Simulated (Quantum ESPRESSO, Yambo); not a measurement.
An input for Quantum ESPRESSO 7.5 (SbSI (2H monolayer (Janus))):

```
&control
  calculation = 'bands'
  prefix = 'x'
  outdir = 'o'
  pseudo_dir = 'pseudo'
/
&system
  ibrav = 0
  nat = 3
  ntyp = 3
  ecutwfc = 88.0
  nbnd = 33
  force_symmorphic = .true.
/
&electrons
  conv_thr = 1e-9
  electron_maxstep = 80
  diago_full_acc = .true.
  diago_thr_init = 5e-6
/
ATOMIC_SPECIES
  Sb 121.76 Sb.upf
  S 32.06 S.upf
  I 126.9 I.upf
CELL_PARAMETERS angstrom
  3.9609937904 -0.0000000001 0.0000000000
  -1.9804968951 3.4303212467 0.0000000000
  0.0000000000 0.0000000000 16.0000000000
ATOMIC_POSITIONS crystal
  Sb 0.3333333333 0.6666666667 0.5167600143
  S 0.6666666667 0.3333333333 0.6090568416
  I 0.6666666667 0.3333333333 0.3741831442
K_POINTS crystal
  25
  0.00000000 0.00000000 0.00000000 1
  0.06250000 0.00000000 0.00000000 1
  0.12500000 0.00000000 0.00000000 1
  0.18750000 0.00000000 0.00000000 1
  0.25000000 0.00000000 0.00000000 1
  0.31250000 0.00000000 0.00000000 1
  0.37500000 0.00000000 0.00000000 1
  0.43750000 0.00000000 0.00000000 1
  0.50000000 0.00000000 0.00000000 1
  0.47916667 0.04166667 0.00000000 1
  0.45833333 0.08333333 0.00000000 1
  0.43750000 0.12500000 0.00000000 1
  0.41666666 0.16666666 0.00000000 1
  0.39583333 0.20833333 0.00000000 1
  0.37500000 0.25000000 0.00000000 1
  0.35416666 0.29166666 0.00000000 1
  0.33333333 0.33333333 0.00000000 1
  0.29166666 0.29166666 0.00000000 1
  0.25000000 0.25000000 0.00000000 1
  0.20833333 0.20833333 0.00000000 1
  0.16666666 0.16666666 0.00000000 1
  0.12500000 0.12500000 0.00000000 1
  0.08333333 0.08333333 0.00000000 1
  0.04166667 0.04166667 0.00000000 1
  0.00000000 0.00000000 0.00000000 1
```

```sh
OMP_NUM_THREADS=1 mpirun -n 4 pw.x -nk 4 -in pw.in > pw.out
```

Question: Estimate wall time and host memory on 4 MPI ranks of Arm Neoverse V2, shared host.

It took 18 s; on shared hardware allow 8.9 s to 36 s. Peak host memory was 0.7 GiB.

[Paths, hosts, dates, memory and timing lines, banners, echoed tables and standing remarks are left out of the program output.]

[Logs are printed without paths, hosts, clocks, repeated set-up lines and the standing remarks that a program may print on its own settings, such as how far it seeks lower states.]

[Runs of the session that timed out or met a known fault of the program may be left out.]

[Hosts, paths, dates, database ids (printed as entryN), source tags and the programs' standing remarks are cut or masked in the printed files.]
